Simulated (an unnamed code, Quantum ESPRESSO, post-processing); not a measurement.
# Charging 1T-SiSe2, 1 layer, part 3 of 5

Aim: potential against charge for 1T-SiSe2, 1 layer facing a metal electrode, and the capacitance that follows.

Quantum ESPRESSO 7.5; plane-wave DFT, LDA, GBRV ultrasoft pseudopotentials; geometry by the unnamed code with PAW datasets.

So far. Step 3 (Self-consistent run: charge -0.032 e): Gauss's law asks for a slope of 180.95 q/A = -0.543 eV/Å in the gap; the run gives -0.542. Step 4 (Self-consistent run: charge -0.016 e): The electrode's potential over the Fermi level goes from 3.137 to 4.353 eV, the far face's from 5.481 to 5.532 eV.

## Step 5: SCF with pw.x

The input, q2.in:

```
&control
  prefix = 'q2'
  outdir = './out'
  pseudo_dir = './pseudo'
  calculation = 'scf'
  tprnfor = .true.
/
&system
  ibrav = 0
  nat = 3
  ntyp = 2
  ecutwfc = 40
  ecutrho = 200
  occupations = 'smearing'
  smearing = 'fd'
  degauss = 0.004
  assume_isolated = 'esm'
  esm_bc = 'bc3'
  tot_charge = 0.0
/
&electrons
  conv_thr = 1e-08
  mixing_beta = 0.4
  electron_maxstep = 120
  mixing_mode = 'local-TF'
  startingpot = 'file'
/
ATOMIC_SPECIES
  Se  78.9710  se_lda_v1.uspp.F.UPF
  Si  28.0850  si_lda_v1.uspp.F.UPF
CELL_PARAMETERS angstrom
  3.50794888298888 -0.00000000000000 -0.00000000000000
  -1.75397444149444 3.03797284784562 0.00000000000000
  -0.00000000000000 0.00000000000000 17.80804977810000
ATOMIC_POSITIONS crystal
  Se  0.666666666667 0.333333333333 0.031629758678
  Si  0.000000000000 0.000000000000 0.112308874692
  Se  0.333333333333 0.666666666667 0.192987762603
K_POINTS automatic
  30 30 1 0 0 0
```

Command:

```
> cp -r out/q1.save out/q2.save
> OMP_NUM_THREADS=1 mpirun -n 4 pw.x -nk 4 -in q2.in > q2.out
```

The program printed:

```text
[banner, memory and clock lines left out]
Program PWSCF v.7.5 starts
[...]
Message from routine setup:
[...]
number of electrons       =        16.00
     number of Kohn-Sham states=           12
     kinetic-energy cutoff     =      40.0000  Ry
     charge density cutoff     =     200.0000  Ry
[...]
number of k points=    91  Fermi-Dirac smearing, width (Ry)=  0.0040
[...]
Dense  grid:    61105 G-vectors     FFT dimensions: (  30,  30, 160)
[...]
The initial density is read from file :
[...]
negative rho (up, down):  4.735E-04 0.000E+00
     Starting wfcs are   12 randomized atomic wfcs
[...]
negative rho (up, down):  4.204E-04 0.000E+00
[...]
estimated scf accuracy    <       0.00912670 Ry
[...]
negative rho (up, down):  4.426E-04 0.000E+00
[...]
estimated scf accuracy    <       0.00538629 Ry
[...]
negative rho (up, down):  3.019E-04 0.000E+00
[...]
estimated scf accuracy    <       0.00034738 Ry
[...]
negative rho (up, down):  2.840E-04 0.000E+00
[...]
estimated scf accuracy    <       0.00046540 Ry
[...]
negative rho (up, down):  2.163E-04 0.000E+00
[...]
estimated scf accuracy    <       0.00020991 Ry
[...]
negative rho (up, down):  2.101E-04 0.000E+00
[...]
estimated scf accuracy    <       0.00011503 Ry
[...]
negative rho (up, down):  2.109E-04 0.000E+00
[...]
estimated scf accuracy    <       0.00004253 Ry
[...]
negative rho (up, down):  2.106E-04 0.000E+00
[...]
estimated scf accuracy    <       0.00004431 Ry
[...]
negative rho (up, down):  2.720E-04 0.000E+00
[...]
estimated scf accuracy    <       0.00004069 Ry
[...]
negative rho (up, down):  2.761E-04 0.000E+00
[...]
estimated scf accuracy    <       0.00006635 Ry
[...]
negative rho (up, down):  3.030E-04 0.000E+00
[...]
estimated scf accuracy    <       0.00019157 Ry
[...]
negative rho (up, down):  3.251E-04 0.000E+00
[...]
estimated scf accuracy    <       0.00012583 Ry
[...]
negative rho (up, down):  4.271E-04 0.000E+00
[...]
estimated scf accuracy    <       0.00006401 Ry
[...]
negative rho (up, down):  3.980E-04 0.000E+00
[...]
estimated scf accuracy    <       0.00001567 Ry
[...]
negative rho (up, down):  4.210E-04 0.000E+00
[...]
estimated scf accuracy    <       0.00000176 Ry
[...]
negative rho (up, down):  4.343E-04 0.000E+00
[...]
estimated scf accuracy    <       0.00000147 Ry
[...]
negative rho (up, down):  4.546E-04 0.000E+00
[...]
estimated scf accuracy    <       0.00000177 Ry
[...]
negative rho (up, down):  4.700E-04 0.000E+00
[...]
estimated scf accuracy    <       0.00000053 Ry
[...]
negative rho (up, down):  4.701E-04 0.000E+00
[...]
estimated scf accuracy    <       0.00000004 Ry
[...]
negative rho (up, down):  4.723E-04 0.000E+00
[...]
estimated scf accuracy    <       0.00000017 Ry
[...]
negative rho (up, down):  4.749E-04 0.000E+00
[...]
estimated scf accuracy    <       0.00000013 Ry
[...]
negative rho (up, down):  4.796E-04 0.000E+00
[...]
estimated scf accuracy    <       0.00000002 Ry
[...]
negative rho (up, down):  4.847E-04 0.000E+00
[...]
the Fermi energy is    -5.6874 ev
!    total energy              =     -96.07697020 Ry
     estimated scf accuracy    <          5.0E-09 Ry
     smearing contrib. (-TS)   =      -0.00004737 Ry
     internal energy E=F+TS    =     -96.07692283 Ry
[...]
one-electron contribution =   -1943.45263304 Ry
     hartree contribution      =     973.05995593 Ry
     xc contribution           =     -62.93709330 Ry
     ewald contribution        =     937.25284758 Ry
     convergence has been achieved in  23 iterations
     negative rho (up, down):  4.847E-04 0.000E+00
[...]
Total force =     0.019269     Total SCF correction =     0.000127
[...]
```

Numbers from this step:

```
Fermi energy                                                   : -5.687 eV
vacuum line at the lower end of the cell, over the Fermi level : 5.687 eV
slope of the potential above                                   : 8.41e-5 eV/Å
vacuum line at the upper end of the cell, over the Fermi level : 5.687 eV
```

The run needed 23 iterations to bring the estimated error under 1e-08 Ry.

The electrode's potential over the Fermi level goes from 4.353 to 5.687 eV, the far face's from 5.532 to 5.687 eV. The neutral sheet has a gap, in which the smearing places the Fermi level.

## Step 6: Ground state: charge 0.016 e

q3.in is the input of step 5 with these lines changed:

```diff
@@ -1,3 +1,3 @@
 &control
-  prefix = 'q2'
+  prefix = 'q3'
   outdir = './out'
@@ -18,3 +18,3 @@
   esm_bc = 'bc3'
-  tot_charge = 0.0
+  tot_charge = 0.016
 /
```

Command:

```
> cp -r out/q2.save out/q3.save
> OMP_NUM_THREADS=1 mpirun -n 4 pw.x -nk 4 -in q3.in > q3.out
```

The program printed:

```text
[banner, memory and clock lines left out]
Program PWSCF v.7.5 starts
[...]
Message from routine setup:
[...]
number of electrons       =        15.98
     number of Kohn-Sham states=           12
     kinetic-energy cutoff     =      40.0000  Ry
     charge density cutoff     =     200.0000  Ry
[...]
number of k points=    91  Fermi-Dirac smearing, width (Ry)=  0.0040
[...]
Dense  grid:    61105 G-vectors     FFT dimensions: (  30,  30, 160)
[...]
The initial density is read from file :
[...]
negative rho (up, down):  4.842E-04 0.000E+00
     Starting wfcs are   12 randomized atomic wfcs
[...]
negative rho (up, down):  4.341E-04 0.000E+00
[...]
estimated scf accuracy    <       0.00929841 Ry
[...]
negative rho (up, down):  4.472E-04 0.000E+00
[...]
estimated scf accuracy    <       0.00543350 Ry
[...]
negative rho (up, down):  3.089E-04 0.000E+00
[...]
estimated scf accuracy    <       0.00033281 Ry
[...]
negative rho (up, down):  2.887E-04 0.000E+00
[...]
estimated scf accuracy    <       0.00046686 Ry
[...]
negative rho (up, down):  2.077E-04 0.000E+00
[...]
estimated scf accuracy    <       0.00021030 Ry
[...]
negative rho (up, down):  2.015E-04 0.000E+00
[...]
estimated scf accuracy    <       0.00011473 Ry
[...]
negative rho (up, down):  2.007E-04 0.000E+00
[...]
estimated scf accuracy    <       0.00004725 Ry
[...]
negative rho (up, down):  2.149E-04 0.000E+00
[...]
estimated scf accuracy    <       0.00006041 Ry
[...]
negative rho (up, down):  3.970E-04 0.000E+00
[...]
estimated scf accuracy    <       0.00004428 Ry
[...]
negative rho (up, down):  4.144E-04 0.000E+00
[...]
estimated scf accuracy    <       0.00000670 Ry
[...]
negative rho (up, down):  3.960E-04 0.000E+00
[...]
estimated scf accuracy    <       0.00000890 Ry
[...]
negative rho (up, down):  4.536E-04 0.000E+00
[...]
estimated scf accuracy    <       0.00001023 Ry
[...]
negative rho (up, down):  4.802E-04 0.000E+00
[...]
estimated scf accuracy    <       0.00000632 Ry
[...]
negative rho (up, down):  4.868E-04 0.000E+00
[...]
estimated scf accuracy    <       0.00000396 Ry
[...]
negative rho (up, down):  4.944E-04 0.000E+00
[...]
estimated scf accuracy    <       0.00000374 Ry
[...]
negative rho (up, down):  5.748E-04 0.000E+00
[...]
estimated scf accuracy    <       0.00000374 Ry
[...]
negative rho (up, down):  5.190E-04 0.000E+00
[...]
estimated scf accuracy    <       0.00000037 Ry
[...]
negative rho (up, down):  5.085E-04 0.000E+00
[...]
estimated scf accuracy    <       0.00000026 Ry
[...]
negative rho (up, down):  4.903E-04 0.000E+00
[...]
estimated scf accuracy    <       0.00000010 Ry
[...]
negative rho (up, down):  4.928E-04 0.000E+00
[...]
estimated scf accuracy    <       0.00000001 Ry
[...]
negative rho (up, down):  4.942E-04 0.000E+00
[...]
the Fermi energy is    -7.0317 ev
!    total energy              =     -96.06945734 Ry
     estimated scf accuracy    <          6.9E-09 Ry
     smearing contrib. (-TS)   =      -0.00021281 Ry
     internal energy E=F+TS    =     -96.06924453 Ry
[...]
one-electron contribution =   -1942.05877398 Ry
     hartree contribution      =     971.66371382 Ry
     xc contribution           =     -62.92703195 Ry
     ewald contribution        =     937.25284758 Ry
     convergence has been achieved in  21 iterations
     negative rho (up, down):  4.942E-04 0.000E+00
[...]
Total force =     0.017719     Total SCF correction =     0.000234
[...]
```

Read from the output:

| Item | Value |
| --- | --- |
| Fermi energy | -7.032 eV |
| vacuum line at the lower end of the cell, over the Fermi level | 5.842 eV |
| slope of the potential above | 0.2713 eV/Å |
| vacuum line at the upper end of the cell, over the Fermi level | 7.032 eV |

The electrode's potential over the Fermi level goes from 5.687 to 7.032 eV, the far face's from 5.687 to 5.842 eV. The neutral sheet has a gap, in which the smearing places the Fermi level.

## Step 7: Self-consistent run: charge 0.032 e

q4.in is the input of step 6 with these lines changed:

```diff
@@ -1,3 +1,3 @@
 &control
-  prefix = 'q3'
+  prefix = 'q4'
   outdir = './out'
@@ -18,3 +18,3 @@
   esm_bc = 'bc3'
-  tot_charge = 0.016
+  tot_charge = 0.032
 /
```

Command:

```
> cp -r out/q3.save out/q4.save
> OMP_NUM_THREADS=1 mpirun -n 4 pw.x -nk 4 -in q4.in > q4.out
```

The program printed:

```text
[banner, memory and clock lines left out]
Program PWSCF v.7.5 starts
[...]
Message from routine setup:
[...]
number of electrons       =        15.97
     number of Kohn-Sham states=           12
     kinetic-energy cutoff     =      40.0000  Ry
     charge density cutoff     =     200.0000  Ry
[...]
number of k points=    91  Fermi-Dirac smearing, width (Ry)=  0.0040
[...]
Dense  grid:    61105 G-vectors     FFT dimensions: (  30,  30, 160)
[...]
The initial density is read from file :
[...]
negative rho (up, down):  4.937E-04 0.000E+00
     Starting wfcs are   12 randomized atomic wfcs
[...]
negative rho (up, down):  4.408E-04 0.000E+00
[...]
estimated scf accuracy    <       0.00952142 Ry
[...]
negative rho (up, down):  4.925E-04 0.000E+00
[...]
estimated scf accuracy    <       0.00545870 Ry
[...]
negative rho (up, down):  4.059E-04 0.000E+00
[...]
estimated scf accuracy    <       0.00034728 Ry
[...]
negative rho (up, down):  3.686E-04 0.000E+00
[...]
estimated scf accuracy    <       0.00052001 Ry
[...]
negative rho (up, down):  2.342E-04 0.000E+00
[...]
estimated scf accuracy    <       0.00023331 Ry
[...]
negative rho (up, down):  2.231E-04 0.000E+00
[...]
estimated scf accuracy    <       0.00018304 Ry
[...]
negative rho (up, down):  2.269E-04 0.000E+00
[...]
estimated scf accuracy    <       0.00009235 Ry
[...]
negative rho (up, down):  2.290E-04 0.000E+00
[...]
estimated scf accuracy    <       0.00007269 Ry
[...]
negative rho (up, down):  2.254E-04 0.000E+00
[...]
estimated scf accuracy    <       0.00007968 Ry
[...]
negative rho (up, down):  3.867E-04 0.000E+00
[...]
estimated scf accuracy    <       0.00008090 Ry
[...]
negative rho (up, down):  4.735E-04 0.000E+00
[...]
estimated scf accuracy    <       0.00001057 Ry
[...]
negative rho (up, down):  4.442E-04 0.000E+00
[...]
estimated scf accuracy    <       0.00003025 Ry
[...]
negative rho (up, down):  4.188E-04 0.000E+00
[...]
estimated scf accuracy    <       0.00003614 Ry
[...]
negative rho (up, down):  3.846E-04 0.000E+00
[...]
estimated scf accuracy    <       0.00001385 Ry
[...]
negative rho (up, down):  3.576E-04 0.000E+00
[...]
estimated scf accuracy    <       0.00000549 Ry
[...]
negative rho (up, down):  4.332E-04 0.000E+00
[...]
estimated scf accuracy    <       0.00000229 Ry
[...]
negative rho (up, down):  4.494E-04 0.000E+00
[...]
estimated scf accuracy    <       0.00000040 Ry
[...]
negative rho (up, down):  4.558E-04 0.000E+00
[...]
estimated scf accuracy    <       0.00000026 Ry
[...]
negative rho (up, down):  4.826E-04 0.000E+00
[...]
estimated scf accuracy    <       0.00000025 Ry
[...]
negative rho (up, down):  4.828E-04 0.000E+00
[...]
estimated scf accuracy    <       0.00000003 Ry
[...]
negative rho (up, down):  4.831E-04 0.000E+00
[...]
estimated scf accuracy    <       0.00000006 Ry
[...]
negative rho (up, down):  5.027E-04 0.000E+00
[...]
the Fermi energy is    -8.2769 ev
!    total energy              =     -96.06045239 Ry
     estimated scf accuracy    <          9.0E-09 Ry
     smearing contrib. (-TS)   =      -0.00033661 Ry
     internal energy E=F+TS    =     -96.06011578 Ry
[...]
one-electron contribution =   -1940.65942006 Ry
     hartree contribution      =     970.26319810 Ry
     xc contribution           =     -62.91674140 Ry
     ewald contribution        =     937.25284758 Ry
     convergence has been achieved in  22 iterations
     negative rho (up, down):  5.027E-04 0.000E+00
[...]
Total force =     0.016177     Total SCF correction =     0.000189
[...]
```

Read from the output:

| Quantity | Value |
| --- | --- |
| Fermi energy | -8.277 eV |
| vacuum line at the lower end of the cell, over the Fermi level | 5.895 eV |
| slope of the potential above | 0.5426 eV/Å |
| vacuum line at the upper end of the cell, over the Fermi level | 8.277 eV |

The electrode's potential over the Fermi level goes from 7.032 to 8.277 eV, the far face's from 5.842 to 5.895 eV.

## Step 8: SCF with pw.x: charge 0.064 e

q5.in is the input of step 7 with these lines changed:

```diff
@@ -1,3 +1,3 @@
 &control
-  prefix = 'q4'
+  prefix = 'q5'
   outdir = './out'
@@ -18,3 +18,3 @@
   esm_bc = 'bc3'
-  tot_charge = 0.032
+  tot_charge = 0.064
 /
```

Command:

```
> cp -r out/q4.save out/q5.save
> OMP_NUM_THREADS=1 mpirun -n 4 pw.x -nk 4 -in q5.in > q5.out
```

The program printed:

```text
[banner, memory and clock lines left out]
Program PWSCF v.7.5 starts
[...]
Message from routine setup:
[...]
number of electrons       =        15.94
     number of Kohn-Sham states=           12
     kinetic-energy cutoff     =      40.0000  Ry
     charge density cutoff     =     200.0000  Ry
[...]
number of k points=    91  Fermi-Dirac smearing, width (Ry)=  0.0040
[...]
Dense  grid:    61105 G-vectors     FFT dimensions: (  30,  30, 160)
[...]
The initial density is read from file :
[...]
negative rho (up, down):  5.017E-04 0.000E+00
     Starting wfcs are   12 randomized atomic wfcs
[...]
negative rho (up, down):  4.357E-04 0.000E+00
[...]
estimated scf accuracy    <       0.03974898 Ry
[...]
negative rho (up, down):  8.297E-04 0.000E+00
[...]
estimated scf accuracy    <       0.02235690 Ry
[...]
negative rho (up, down):  6.218E-04 0.000E+00
[...]
estimated scf accuracy    <       0.00140293 Ry
[...]
negative rho (up, down):  4.198E-04 0.000E+00
[...]
estimated scf accuracy    <       0.00262120 Ry
[...]
negative rho (up, down):  1.148E-04 0.000E+00
[...]
estimated scf accuracy    <       0.00038770 Ry
[...]
negative rho (up, down):  1.052E-04 0.000E+00
[...]
estimated scf accuracy    <       0.00112351 Ry
[...]
negative rho (up, down):  1.060E-04 0.000E+00
[...]
estimated scf accuracy    <       0.00093298 Ry
[...]
negative rho (up, down):  2.265E-04 0.000E+00
[...]
estimated scf accuracy    <       0.00058449 Ry
[...]
negative rho (up, down):  3.502E-04 0.000E+00
[...]
estimated scf accuracy    <       0.00013512 Ry
[...]
negative rho (up, down):  3.237E-04 0.000E+00
[...]
estimated scf accuracy    <       0.00003828 Ry
[...]
negative rho (up, down):  2.949E-04 0.000E+00
[...]
estimated scf accuracy    <       0.00007079 Ry
[...]
negative rho (up, down):  4.687E-04 0.000E+00
[...]
estimated scf accuracy    <       0.00003340 Ry
[...]
negative rho (up, down):  4.444E-04 0.000E+00
[...]
estimated scf accuracy    <       0.00000213 Ry
[...]
negative rho (up, down):  4.295E-04 0.000E+00
[...]
estimated scf accuracy    <       0.00000084 Ry
[...]
negative rho (up, down):  4.558E-04 0.000E+00
[...]
estimated scf accuracy    <       0.00000051 Ry
[...]
negative rho (up, down):  4.794E-04 0.000E+00
[...]
estimated scf accuracy    <       0.00000036 Ry
[...]
negative rho (up, down):  4.994E-04 0.000E+00
[...]
estimated scf accuracy    <       0.00000035 Ry
[...]
negative rho (up, down):  5.171E-04 0.000E+00
[...]
estimated scf accuracy    <       0.00000058 Ry
[...]
negative rho (up, down):  5.198E-04 0.000E+00
[...]
estimated scf accuracy    <       0.00000048 Ry
[...]
negative rho (up, down):  5.135E-04 0.000E+00
[...]
estimated scf accuracy    <       0.00000002 Ry
[...]
negative rho (up, down):  5.165E-04 0.000E+00
[...]
the Fermi energy is   -10.7470 ev
!    total energy              =     -96.03808042 Ry
     estimated scf accuracy    <          9.9E-09 Ry
     smearing contrib. (-TS)   =      -0.00050713 Ry
     internal energy E=F+TS    =     -96.03757330 Ry
[...]
one-electron contribution =   -1937.82808636 Ry
     hartree contribution      =     967.43323813 Ry
     xc contribution           =     -62.89557265 Ry
     ewald contribution        =     937.25284758 Ry
     convergence has been achieved in  21 iterations
     negative rho (up, down):  5.165E-04 0.000E+00
[...]
Total force =     0.012967     Total SCF correction =     0.000271
[...]
```

Numbers from this step:

```
Fermi energy                                                   : -10.75 eV
vacuum line at the lower end of the cell, over the Fermi level : 5.952 eV
slope of the potential above                                   : 1.085 eV/Å
vacuum line at the upper end of the cell, over the Fermi level : 10.75 eV
```

The electrode's potential over the Fermi level goes from 8.277 to 10.747 eV, the far face's from 5.895 to 5.952 eV.

Gauss's law asks for a slope of 180.95 q/A = 1.087 eV/Å in the gap; the run gives 1.085.

Each curve counts from the Fermi level of its own run.

The potential energy (potential at -0.032 e) oscillates, so the rows of the table below give means over windows of 1 Å about each position, cut where the curve ends. Its maxima inside the range that stand out by 2 % of the span (Å: eV): 1.3: -5.39, 2.7: -5.41, 5.3: 4.86. Its minima: 0.6: -14.3, 2.0: -10.2, 3.5: -14.3.

The runs together. The potential energy by z; means over each step:

```csv
z (Å),potential at -0.032 e (eV),potential at -0.016 e (eV),potential at 0 e (eV),potential at 0.016 e (eV),potential at 0.032 e (eV),potential at 0.064 e (eV)
-8,5.48,5.53,5.69,5.84,5.89,5.95
-7,5.48,5.53,5.69,5.84,5.89,5.95
-6,5.48,5.53,5.69,5.84,5.89,5.95
-5,5.48,5.53,5.69,5.84,5.89,5.95
-4,5.48,5.53,5.69,5.84,5.89,5.95
-3,5.48,5.53,5.69,5.84,5.89,5.95
-2,5.45,5.50,5.65,5.81,5.86,5.92
-1,4.80,4.85,5.00,5.16,5.21,5.26
0,-4.41,-4.36,-4.21,-4.06,-4.02,-3.98
1,-9.50,-9.46,-9.31,-9.17,-9.13,-9.10
2,-8.66,-8.61,-8.45,-8.30,-8.24,-8.19
3,-9.53,-9.47,-9.31,-9.15,-9.10,-9.04
4,-4.48,-4.40,-4.21,-4.02,-3.94,-3.82
5,4.49,4.69,5.01,5.33,5.55,5.96
6,4.67,5.10,5.65,6.21,6.67,7.57
7,4.17,4.87,5.69,6.51,7.24,8.68
8,3.63,4.60,5.69,6.79,7.79,9.76
```

## Step 9: Potential against charge, and the capacitance

Table of electrode's potential less the Fermi level by charge of the slab:

```
charge of the slab (1e13 e/cm²)  electrode's potential less the Fermi level (eV)
                          -3.00                                             3.14
                          -1.50                                             4.35
                           0.00                                             5.69
                           1.50                                             7.03
                           3.00                                             8.28
                           6.01                                             10.7
```

Slopes between neighbouring charges; a slope that includes zero charge spans the gap. Table of differential capacitance by charge of the slab:

```csv
charge of the slab (1e13 e/cm²),differential capacitance (μF/cm²)
-2.25,1.98
-0.75,1.80
0.75,1.79
2.25,1.93
4.50,1.95
```

(Part 3 of 5 ends here.)

[Logs are printed without paths, hosts, clocks, repeated set-up lines and the standing remarks that a program may print on its own settings, such as how far it seeks lower states.]

[Hosts, paths, dates, database ids (printed as entryN), source tags and the programs' standing remarks are cut or masked in the printed files.]

[Maps of the electrostatic potential energy from the unnamed code leave out the sawtooth potential of an applied field or a dipole correction, so their vacuum need not be flat; planar profiles and work functions include it.]
